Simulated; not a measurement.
# Zn/BN/Cu: the effect of an inserted layer, part 3 of 6

The clean Zn/BN/Cu junction against two with a changed interface. The lower electrode is Zn hcp(0001), the upper one Cu fcc(111); the barrier is BN zinc blende(111) (whole bilayers). In the first transport cell, after relaxation, the nearest pair of electrode and barrier is Zn–N at 2.06 Å, along the normal, at the lower face and Cu–B at 2.48 Å, at a slant, at the upper one. Added layers are forced onto the same net, whatever their own spacing. All share a net of side 2.613 Å, which strains the lower electrode by -1.8 %, the upper one by +1.8 % and the barrier by +1.8 %, against typed lattice constants near PBE's. The first steps treat the bulk electrodes alone.

PBE DFT, plane waves, PAW files (the session's first sound run).

So far. Step 4 (Relaxation, 16 atoms): The largest force component on a free atom ends at 0.030 eV/Å. The work functions of the outer faces are 4.01 and 4.72 eV.

**5. The open system: T(E), inserted clean, atomic planes in the barrier 8**

This step: PBE DFT, plane waves, PAW files; ballistic transmission by layer matching between semi-infinite leads.

System of this step: Zn/BN/Cu. The cell holds 27 atoms: 11 Zn, 4 N, 4 B and 8 Cu. Its edges and angles: a = 2.613 Å, b = 2.613 Å, c = 64.812 Å, α = 90.0°, β = 90.0°, γ = 120.0°. Regions: left electrode, 11 atoms (11 Zn); barrier, 8 atoms (4 N and 4 B); right electrode, 8 atoms (8 Cu). Vacuum lies along c.

The relaxed core is set between ideal electrode layers (this cell holds 8 atomic planes between the electrodes; where that differs from the relaxed slab, whole periods were copied in or cut out without a new relaxation), which the solver continues as semi-infinite leads. A wide energy window on a coarse mesh (18×18) shows where the Fermi level lies against the barrier's bands; the projected density of states shows how far the metals' states reach in.

Contents of input.yaml:

```yaml
crystal:
  lattice:
    - [2.613, 0.0, 0.0]
    - [-1.3065, 2.2629243801, 0.0]
    - [0.0, 0.0, 64.8117233463]
  atoms:
    - { symbol: Zn, position: [0.33333333, 0.66666667, 0.1080051515] }
    - { symbol: Zn, position: [0.0, 0.0, 0.1476792692] }
    - { symbol: Zn, position: [0.33333333, 0.66666667, 0.187353387] }
    - { symbol: Zn, position: [0.0, 0.0, 0.2270275047] }
    - { symbol: Zn, position: [0.33333333, 0.66666667, 0.2667016224] }
    - { symbol: Zn, position: [0.0, 0.0, 0.3063757401] }
    - { symbol: Zn, position: [0.33333333, 0.66666667, 0.3460498579] }
    - { symbol: Zn, position: [0.0, 0.0, 0.3857239756] }
    - { symbol: Zn, position: [0.33333333, 0.66666667, 0.4253980933] }
    - { symbol: Zn, position: [0.0, 0.0, 0.465072211] }
    - { symbol: Zn, position: [0.33333333, 0.66666667, 0.5015805612] }
    - { symbol: "N", position: [0.33333333, 0.66666667, 0.5333144361] }
    - { symbol: B, position: [0.66666667, 0.33333333, 0.5402221163] }
    - { symbol: "N", position: [0.66666667, 0.33333333, 0.5653043267] }
    - { symbol: B, position: [0.0, 0.0, 0.5728283463] }
    - { symbol: "N", position: [0.0, 0.0, 0.5975873101] }
    - { symbol: B, position: [0.33333333, 0.66666667, 0.6051546465] }
    - { symbol: "N", position: [0.33333333, 0.66666667, 0.6299960649] }
    - { symbol: B, position: [0.66666667, 0.33333333, 0.6377088868] }
    - { symbol: Cu, position: [0.0, 0.0, 0.6681526121] }
    - { symbol: Cu, position: [0.33333333, 0.66666667, 0.7005490357] }
    - { symbol: Cu, position: [0.66666667, 0.33333333, 0.7324566712] }
    - { symbol: Cu, position: [0.0, 0.0, 0.7643643066] }
    - { symbol: Cu, position: [0.33333333, 0.66666667, 0.7962719421] }
    - { symbol: Cu, position: [0.66666667, 0.33333333, 0.8281795776] }
    - { symbol: Cu, position: [0.0, 0.0, 0.860087213] }
    - { symbol: Cu, position: [0.33333333, 0.66666667, 0.8919948485] }
kpoints:
  mp_grid: { grid: [12, 12, 1] }
scf:
  occupations: { method: fermi_dirac, width: 0.1 }
  max_iter: 150
hamiltonian:
  xc: pbe
output:
  transmission:
    kmesh: [18, 18]
    e_range: [-4, 2]
    de: 0.1
    leads: [[4, 6], [23, 24]]
  dos: { projected: true, e_range: [-6, 5], de: 0.05 }
  write_potential: true
  write_density: true
  volumetric_format: npy
```

Started as:

```console
$ dft run input.yaml --threads 4 --pin off --max-ram 12288MiB --backend cpu --events-out ev --progress --plain --runs-dir out
```

Numbers of over 12 decimals in the logs are rounded to 6 here.

What it wrote:

```text
[...]
Crystal: 27 atoms, lattice volume = 383.233 Å³
Basis set: ecut = 420 eV, 7675 PW (Γ)
Bands: 190, of which v1, the nominal top of the filled ones, is band 158 counted from 1 (157 counted from 0)
Symmetry: 6 space group operations
[...]
k-points: 19 of 144 (time reversal used)
[...]
SCF iter   1: F=—  HF=-91677.153417 eV  |F-HF|=—  |Δ(HF+E_count)|=         —  Δρ=7.03e-3  dr2=1.39e1  ethr=1.77e-3  ⟨swp⟩=7.8  Hψ=16049  notcnv=0  defer=138
[...]
SCF iter  12: F=-91676.947018 eV  HF=-91676.947018 eV  |F-HF|=3.39e-8  |Δ(HF+E_count)|=   3.64e-8  Δρ=3.03e-6  dr2=3.44e-8  ethr=3.16e-11  ⟨swp⟩=16.7  Hψ=20840  notcnv=0
SCF 1 converged in 12 iterations: F = -91676.947018 eV  dr2 = 3.44e-8
[...]
transmission: 210 of 2072 steps passed
transmission: 418 of 2072 steps passed
[...]
transmission: 2072 of 2072 steps passed
WARN: The output density's exchange-correlation potential varies sharply where the density is thin. Do not read a vacuum level from v_tot or v_xc, or from such a field of the output density. On a cell that repeats whose density bears no net charge and no dipole along the vacuum's axis use v_es (v_loc + v_h of the components); under efield.dipole_correction with no amplitude use v_es + v_field, which holds any externa [...]
SCF converged after 12 iterations
Free energy (F): -91676.947018 eV
[...]
Internal energy: -91676.765117 eV  (E = F + TS)
E sigma→0 (E₀):  -91676.856067 eV
Entropy (-TS):   -0.181901 eV (-6.737 meV/atom)
Fermi energy:    9.611241 eV
[...]
--- Band table (eV; the first three rows and the last of 19) ---
  k-point 0: bands = [... 154 lower, 7.8498, 7.9401, 8.0084, 8.0084, 8.1061, 8.1061, 8.3448, 8.5278, ... 28 higher]
  k-point 1: bands = [... 154 lower, 7.8560, 7.8632, 8.0032, 8.0139, 8.1114, 8.1296, 8.3598, 8.4926, ... 28 higher]
  k-point 2: bands = [... 154 lower, 7.8690, 7.9203, 8.0149, 8.0268, 8.1251, 8.1781, 8.5354, 9.0693, ... 28 higher]
  k-point 18: bands = [... 154 lower, 10.6171, 10.7286, 10.8136, 11.0676, 11.1654, 11.2170, 11.7030, 12.2196, ... 28 higher]
--- Transmission ---
  basis      : 55 plane waves across, 56 finite elements along
  points     : 37, standing for a mesh of 18 x 18
  energies   : 61 from -4.000000 to 2.000000 eV about the Fermi level, 0.100000 eV apart; the leads are filled to 0.000000 eV, and channels, transmission and decay are at 0.000000 eV
  crystal 0  : Zn2, at the sites [4, 6], period 5.1427 Å, over 25.71 Å; its Hamiltonian steps by up to 115.3 meV: too much for a lead, lay more layers or, if its atoms are ordered, name the step of that order
    offset         : up to 0.0000 Å between an atom of the period and one for which it stands
    channels       : 5.401235e-1 a spin
    conductance    : none, the energies end too early or step too widely for 300 K: set another output.transmission.e_range or a lower de, or, where they end at an eighth of basis.ecutwfc, a higher one
    slowest decay  : 0.0546 /Å at (0.3333, 0.0000)
  crystal 1  : Cu1, at the sites [23, 24], period 2.0680 Å, over 14.48 Å; its Hamiltonian steps by up to 28.4 meV: too much for a lead, lay more layers or, if its atoms are ordered, name the step of that order
[...]
channels       : 8.240741e-1 a spin
[...]
slowest decay  : 0.0957 /Å at (0.0556, 0.0000)
  junction   : crystal 0 to crystal 1, 19.27 to 49.88 Å
    transmission   : 1.753981e-2 a spin
[...]
```

It took 2.2 min on 4 threads of Arm Neoverse V2, shared host; peak memory 2.6 GiB; 8.7 min of CPU time.

Reading the cycles: dr2 is the Hartree energy of the density residual (eV), the measure of convergence; HF is the Harris–Foulkes estimate of the energy, which meets the free energy F at convergence.

Numbers from this step:

| Quantity | Value |
| --- | --- |
| free energy | -91676.9470 eV |
| Fermi energy | 9.611 eV |
| level to which the leads are filled | 0 eV from the Fermi level |
| transmission at the Fermi level (a spin, zone mean) | 0.01754 |
| channels of the lower lead | 0.5401 |
| channels of the upper lead | 0.8241 |
| potential step in the lower lead | 115.3 meV |
| potential step in the upper lead | 28.4 meV |

One spin. Table of transmission, zone mean by energy, zero at the Fermi level:

```tsv
energy (eV)	transmission, zone mean
-4.00	0.211
-3.70	0.137
-3.40	0.186
-3.20	0.341
-3.10	0.312
-2.90	0.247
-2.60	0.185
-2.30	0.203
-2.00	0.128
-1.70	0.104
-1.40	0.108
-1.10	0.0697
-0.90	0.0501
-0.60	0.0344
-0.30	0.0280
0.00	0.0175
0.30	0.0163
0.60	0.00401
0.90	0.00260
1.10	0.00112
1.40	8.4e-4
1.70	0.00121
2.00	0.00643
```

One spin. Open channels, zone mean against energy, zero at the Fermi level:

```tsv
energy (eV)	lower lead	upper lead
-4.00	0.670	1.10
-3.70	0.725	0.935
-3.40	0.762	1.03
-3.10	0.744	1.56
-2.90	0.744	1.63
-2.60	0.772	1.49
-2.30	0.809	1.59
-2.00	0.772	1.63
-1.70	0.744	1.98
-1.40	0.781	0.549
-1.10	0.725	0.614
-0.90	0.744	0.679
-0.60	0.688	0.713
-0.30	0.651	0.824
0.00	0.540	0.824
0.30	0.577	0.824
0.60	0.781	0.880
0.90	0.855	0.880
1.10	0.855	0.843
1.40	0.935	0.843
1.70	1.14	0.870
2.00	1.12	0.815
```

Transmission over k1 and k2. At 0.0000 eV from the Fermi level.

Values, 12 rows by 16 columns, each cell a mean:
```
0.000 0.000 0.000 0.000 0.000 0.000 0.000 0.000 0.000 0.000 0.000 0.000 0.000 0.000 0.000 0.000
0.000 0.000 0.000 0.001 0.002 0.001 0.001 0.002 0.000 0.000 0.000 0.000 0.000 0.000 0.000 0.000
0.002 0.000 0.001 0.004 0.008 0.012 0.016 0.014 0.008 0.003 0.000 0.001 0.001 0.000 0.000 0.000
0.001 0.000 0.001 0.004 0.016 0.040 0.072 0.076 0.042 0.017 0.004 0.000 0.000 0.000 0.000 0.000
0.000 0.000 0.001 0.005 0.021 0.078 0.217 0.215 0.148 0.147 0.042 0.009 0.002 0.000 0.000 0.000
0.000 0.000 0.000 0.003 0.013 0.055 0.211 0.028 0.012 0.122 0.135 0.032 0.008 0.002 0.000 0.000
0.000 0.000 0.000 0.001 0.004 0.015 0.066 0.226 0.076 0.145 0.222 0.069 0.017 0.004 0.001 0.000
0.000 0.000 0.000 0.000 0.000 0.002 0.014 0.047 0.119 0.165 0.118 0.054 0.017 0.004 0.000 0.000
0.002 0.000 0.000 0.001 0.001 0.000 0.001 0.005 0.013 0.021 0.024 0.016 0.009 0.004 0.001 0.000
0.001 0.000 0.000 0.000 0.000 0.000 0.000 0.001 0.002 0.004 0.004 0.004 0.004 0.002 0.000 0.000
0.000 0.000 0.000 0.000 0.000 0.000 0.000 0.000 0.000 0.000 0.000 0.000 0.000 0.000 0.000 0.000
0.000 0.000 0.000 0.001 0.001 0.001 0.000 0.000 0.000 0.000 0.000 0.001 0.001 0.001 0.000 0.000
```
Columns: k1 (b1) from -0.5 to 0.444; rows upwards: k2 (b2) from -0.5 to 0.444.

Open channels of the lower lead over k1 and k2. At 0.0000 eV from the Fermi level.

Ten even steps from '0' (0.00) to '9' (1.00):
```
000000000000099900
000000000000009900
900099999000999099
900999999990099999
900999999999009909
900999999999900900
000999999999990000
000999999999999000
000099999999999000
000099999999999900
000009999999999900
900900999999999900
990990099999999900
999999009999999900
999099900099999000
000990000000000000
000999000000000000
000999900000999900
```
Columns: k1 (b1) from -0.5 to 0.444; rows upwards: k2 (b2) from -0.5 to 0.444.

Open channels of the upper lead over k1 and k2. At 0.0000 eV from the Fermi level.

Values, 12 rows by 16 columns, each cell a mean:
```
1.00 1.00 1.00 1.00 1.00 1.00 1.00 1.00 1.00 1.00 0.67 0.00 0.00 0.00 0.00 0.59
1.00 1.00 1.00 1.00 1.00 1.00 1.00 1.00 1.00 1.00 0.89 0.37 0.00 0.00 0.00 0.00
1.00 1.00 1.00 1.00 1.00 1.00 1.00 1.00 1.00 1.00 1.00 1.00 0.63 0.11 0.00 0.00
1.00 1.00 1.00 1.00 1.00 1.00 1.00 1.00 1.00 1.00 1.00 1.00 1.00 0.78 0.15 0.00
1.00 1.00 1.00 1.00 1.00 1.00 1.00 0.70 0.70 1.00 1.00 1.00 1.00 1.00 1.00 1.00
1.00 1.00 1.00 1.00 1.00 1.00 1.00 0.11 0.04 0.48 1.00 1.00 1.00 1.00 1.00 1.00
1.00 1.00 1.00 1.00 1.00 1.00 1.00 1.00 0.33 0.48 1.00 1.00 1.00 1.00 1.00 1.00
0.93 0.33 0.56 1.00 1.00 1.00 1.00 1.00 1.00 1.00 1.00 1.00 1.00 1.00 1.00 1.00
0.89 0.00 0.00 0.30 0.85 1.00 1.00 1.00 1.00 1.00 1.00 1.00 1.00 1.00 1.00 1.00
0.89 0.00 0.00 0.00 0.19 0.78 1.00 1.00 1.00 1.00 1.00 1.00 1.00 1.00 1.00 1.00
0.93 0.26 0.00 0.00 0.00 0.00 0.78 1.00 1.00 1.00 1.00 1.00 1.00 1.00 1.00 1.00
1.00 0.93 0.67 0.67 0.67 0.67 0.93 1.00 1.00 1.00 1.00 1.00 1.00 1.00 1.00 1.00
```
Columns: k1 (b1) from -0.5 to 0.444; rows upwards: k2 (b2) from -0.5 to 0.444.

Projected DOS an atom over height of the atomic layer and energy from the Fermi level. Layers: Zn Zn Zn Zn Zn Zn Zn Zn Zn Zn Zn BN N B N B N B Cu Cu Cu Cu Cu Cu Cu Cu; projections on atoms miss part of the total, and the computed bands can run out at the top of the range; a column is the mean of 2 neighbouring layers, the last of those left over.

Ten even steps from '0' (0.01 states/eV) to '9' (4.71 states/eV), each cell a mean:
```
0000000000000
0000000000000
0000000000000
0000000000000
0000000000000
0000000000000
0000000000000
0000000000000
0000000000000
0000000000000
0000000000000
0000000000000
0000000001223
0000000007889
0000000008677
0000000008888
0000000006665
0000000004444
0000000103332
0000001101111
0000000000000
0000000100000
```
Columns: height of the atomic layer (Å) from 8.29 to 56.8 (not evenly spaced); rows upwards: energy from the Fermi level (eV) from -6 to 5.

At the Fermi level the transmission is 0.018, as a zone mean for one spin on this coarse mesh. At the Fermi level the layers of this cell's barrier hold from 0.0074 to 0.34 states an eV and atom. In the worse lead the potential repeats within 115 meV, which the program flags as too much for a lead, so G carries that doubt.

**6. Conductance on a fine mesh, inserted clean, atomic planes in the barrier 8**

The conductance needs T(E) within ten thermal energies of the Fermi level, on steps under 1.5 kT, and a finer mesh (36×36), since the current can rest on few wavevectors.

input.yaml: that of step 5 with these lines changed.

```diff
@@ -42,9 +42,5 @@
   transmission:
-    kmesh: [18, 18]
-    e_range: [-4, 2]
-    de: 0.1
+    kmesh: [36, 36]
+    e_range: [-0.26, 0.27]
+    de: 0.0375
     leads: [[4, 6], [23, 24]]
-  dos: { projected: true, e_range: [-6, 5], de: 0.05 }
-  write_potential: true
-  write_density: true
-  volumetric_format: npy
```

What it wrote:

```text
[...]
Crystal: 27 atoms, lattice volume = 383.233 Å³
Basis set: ecut = 420 eV, 7675 PW (Γ)
Bands: 190, of which v1, the nominal top of the filled ones, is band 158 counted from 1 (157 counted from 0)
Symmetry: 6 space group operations
[...]
k-points: 19 of 144 (time reversal used)
[...]
SCF iter   1: F=—  HF=-91677.153417 eV  |F-HF|=—  |Δ(HF+E_count)|=         —  Δρ=7.03e-3  dr2=1.39e1  ethr=1.77e-3  ⟨swp⟩=7.8  Hψ=16049  notcnv=0  defer=138
[...]
SCF iter  12: F=-91676.947018 eV  HF=-91676.947018 eV  |F-HF|=3.39e-8  |Δ(HF+E_count)|=   3.64e-8  Δρ=3.03e-6  dr2=3.44e-8  ethr=3.16e-11  ⟨swp⟩=16.7  Hψ=20840  notcnv=0
SCF 1 converged in 12 iterations: F = -91676.947018 eV  dr2 = 3.44e-8
[...]
transmission: 610 of 6096 steps passed
transmission: 1222 of 6096 steps passed
[...]
transmission: 6096 of 6096 steps passed
SCF converged after 12 iterations
Free energy (F): -91676.947018 eV
[...]
Internal energy: -91676.765117 eV  (E = F + TS)
E sigma→0 (E₀):  -91676.856067 eV
Entropy (-TS):   -0.181901 eV (-6.737 meV/atom)
Fermi energy:    9.611241 eV
[...]
--- Band table (eV; the first three rows and the last of 19) ---
  k-point 0: bands = [... 154 lower, 7.8498, 7.9401, 8.0084, 8.0084, 8.1061, 8.1061, 8.3448, 8.5278, ... 28 higher]
  k-point 1: bands = [... 154 lower, 7.8560, 7.8632, 8.0032, 8.0139, 8.1114, 8.1296, 8.3598, 8.4926, ... 28 higher]
  k-point 2: bands = [... 154 lower, 7.8690, 7.9203, 8.0149, 8.0268, 8.1251, 8.1781, 8.5354, 9.0693, ... 28 higher]
  k-point 18: bands = [... 154 lower, 10.6171, 10.7286, 10.8136, 11.0676, 11.1654, 11.2170, 11.7030, 12.2196, ... 28 higher]
--- Transmission ---
  basis      : 55 plane waves across, 48 finite elements along
  points     : 127, standing for a mesh of 36 x 36
  filling    : by the input's occupations and mesh, since the crystals that have channels conduct as metals do. If one of these is a semiconductor, that mesh has misplaced its level
[...]
filled         : 144.3 meV over the level at which it is neutral
    channels       : 6.026235e-1 a spin
    conductance    : 7.9539e14 S/m² at 300 K; may be off by some 0.0 % by where its bands' edges are placed, 7.6 % from the k-mesh, 1.1 % from the distance to neutral
    slowest decay  : 0.0357 /Å at (0.2778, 0.0833)
[...]
filled         : 43.0 meV under the level at which it is neutral
    channels       : 8.125000e-1 a spin
[...]
slowest decay  : 0.0163 /Å at (0.3333, 0.1944)
  junction   : crystal 0 to crystal 1, 19.27 to 49.88 Å
    transmission   : 1.716821e-2 a spin
    conductance    : 2.5938e13 S/m² at 300 K (2.3042e13 on every other point, 2.5993e13 on every other energy)
    error estimate : 0.2 % from the energy spacing and 0.0 % from band edges of the leads and from resonances (wavevectors taken as independent; lower de), 19.7 % from the k-mesh, 53.3 % from the steps of its leads' Hamiltonians or their offsets (lay more layers), 13.7 % from the distance to neutral
    resistance     : 3.7461e-2 Ω µm² beyond half of each lead's own
```

It took 1.9 min on 4 threads; peak memory 2.2 GiB; 7.3 min of CPU time.

This step gave:

```
transmission at the Fermi level (a spin, zone mean) : 0.01717
channels of the lower lead                          : 0.6026
channels of the upper lead                          : 0.8125
ballistic conductance of the lower lead             : 7.95e14 S/m²
ballistic conductance of the upper lead             : 1.08e15 S/m²
junction conductance                                : 2.59e13 S/m²
error estimates by source, in the log's order       : 0.2, 0, 19.7, 53.3, 13.7 %
resistance-area product beyond the leads            : 0.03746 Ω um²
```

One spin. The transmission, zone mean by energy, zero at the Fermi level:

```tsv
energy (eV)	transmission, zone mean
-0.260	0.0249
-0.223	0.0228
-0.185	0.0225
-0.147	0.0224
-0.110	0.0224
-0.072	0.0225
-0.035	0.0231
0.003	0.0172
0.040	0.0172
0.077	0.0174
0.115	0.0183
0.152	0.0141
0.190	0.0140
0.228	0.0140
0.265	0.0140
```

One spin. Open channels, zone mean against energy, zero at the Fermi level:

```tsv
energy (eV)	lower lead	upper lead
-0.260	0.635	0.794
-0.223	0.621	0.789
-0.185	0.621	0.799
-0.147	0.612	0.799
-0.110	0.612	0.799
-0.072	0.612	0.808
-0.035	0.621	0.808
0.003	0.603	0.812
0.040	0.603	0.840
0.077	0.579	0.840
0.115	0.593	0.840
0.152	0.584	0.836
0.190	0.566	0.836
0.228	0.533	0.836
0.265	0.533	0.836
```

Transmission over k1 and k2. At 0.0025 eV from the Fermi level.

Values, 12 rows by 16 columns, each cell a mean:
```
0.000 0.000 0.000 0.000 0.001 0.000 0.000 0.000 0.000 0.000 0.000 0.000 0.000 0.000 0.000 0.000
0.000 0.000 0.000 0.001 0.001 0.001 0.001 0.001 0.000 0.000 0.000 0.000 0.000 0.000 0.000 0.000
0.001 0.000 0.001 0.005 0.007 0.008 0.009 0.008 0.005 0.001 0.000 0.001 0.000 0.000 0.000 0.000
0.001 0.000 0.001 0.005 0.018 0.041 0.064 0.055 0.028 0.010 0.002 0.000 0.001 0.000 0.000 0.000
0.000 0.000 0.001 0.005 0.028 0.096 0.234 0.172 0.209 0.075 0.020 0.004 0.001 0.000 0.000 0.000
0.000 0.000 0.000 0.005 0.018 0.083 0.207 0.018 0.012 0.208 0.086 0.019 0.005 0.001 0.000 0.000
0.000 0.000 0.000 0.001 0.007 0.029 0.122 0.136 0.070 0.136 0.173 0.045 0.009 0.003 0.000 0.000
0.000 0.000 0.000 0.000 0.001 0.004 0.023 0.071 0.157 0.185 0.114 0.046 0.011 0.002 0.000 0.000
0.001 0.000 0.000 0.001 0.001 0.000 0.003 0.010 0.022 0.035 0.033 0.019 0.008 0.003 0.000 0.001
0.000 0.000 0.000 0.000 0.000 0.000 0.000 0.001 0.004 0.005 0.004 0.004 0.005 0.002 0.000 0.000
0.000 0.000 0.000 0.000 0.000 0.000 0.000 0.000 0.000 0.000 0.000 0.000 0.000 0.000 0.000 0.000
0.000 0.000 0.000 0.000 0.001 0.000 0.000 0.000 0.000 0.000 0.000 0.001 0.001 0.000 0.000 0.000
```
Columns: k1 (b1) from -0.5 to 0.472; rows upwards: k2 (b2) from -0.5 to 0.472.

G = 2.6e13 S/m² (1/G = 0.0386 Ω µm²). The largest error estimate is 53 %, from the leads' potential steps. In the worse lead the potential repeats within 115 meV, which the program flags as too much for a lead, so G carries that doubt. By hand, Landauer's formula with T at one energy: G = (e²/h) ΣT / A = 3.874e-5 S × 0.0343 / 5.913 Å² = 2.2e13 S/m², with T summed over both spins. The printed value averages T over the Fermi window and is 1.2 times this.

(Continued in part 4 of 6.)

[Logs are printed without paths, hosts, clocks, repeated set-up lines and the standing remarks that a program may print on its own settings, such as how far it seeks lower states.]

[Hosts, paths, dates, database ids (printed as entryN), source tags and the programs' standing remarks are cut or masked in the printed files.]
